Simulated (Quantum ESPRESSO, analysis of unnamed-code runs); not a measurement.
Computed results, one entry a study.

Vibrations at H_C in SiC (F-43m) from displaced atoms (Quantum ESPRESSO). The cell holds 32 atoms: 16 Si, 15 C and 1 H. Its edges and angles: a = 7.583 Å, b = 7.583 Å, c = 7.583 Å, α = 109.5°, β = 109.5°, γ = 109.5°. It derives from SiC. Nearest the centre at fractional (0.500, 0.250, 0.500): H26 at 0.41 Å, Si15 at 2.01 Å, Si6 at 2.35 Å, Si10 at 2.36 Å, Si9 at 2.36 Å, C31 at 3.09 Å, C32 at 3.09 Å, C19 at 3.09 Å. The cell carries charge +1. The calculation used Quantum ESPRESSO plane-wave DFT, PBE, GBRV 1.5 PBE potentials; relaxation of all atoms of a defect supercell at fixed charge in a uniform background (and 2 further levels or steps) in Quantum ESPRESSO 7.5 and analysis of the unnamed code runs 0.2.0, with cutoff 612.256 eV, 70 bands, valence Si: 4.0, C: 4.0, H: 1.0 e, potential kinds Si: us, C: us, H: us in one of its runs. The atoms displaced is 5 and the highest modes are 1506, 783, 781, 564 cm⁻¹. The highest mode lies on are H26, share 0.98. It took 31 runs, 6.7 min in all on 4 MPI ranks of Arm Neoverse V1, shared host (the runs of this entry). The highest mode lies at 1506 cm⁻¹, with a share of 0.98 on H26. In the relaxed cell the nearest neighbours of H26 are Si15 at 1.60 Å, Si6 at 2.52 Å and Si10 at 2.52 Å. The cell carries charge +1 in a uniform background. The program's warnings: negative rho. Limits: harmonic modes at zero temperature, one cell at the zone centre, and PBE's own bond lengths, which move frequencies by a few per cent; hydrogen in a bridge or a short hydrogen bond is strongly anharmonic, and modes on the outer displaced atoms depend on the cut.

[Hosts, paths, dates, database ids (printed as entryN), source tags and the programs' standing remarks are cut or masked in the printed files.]
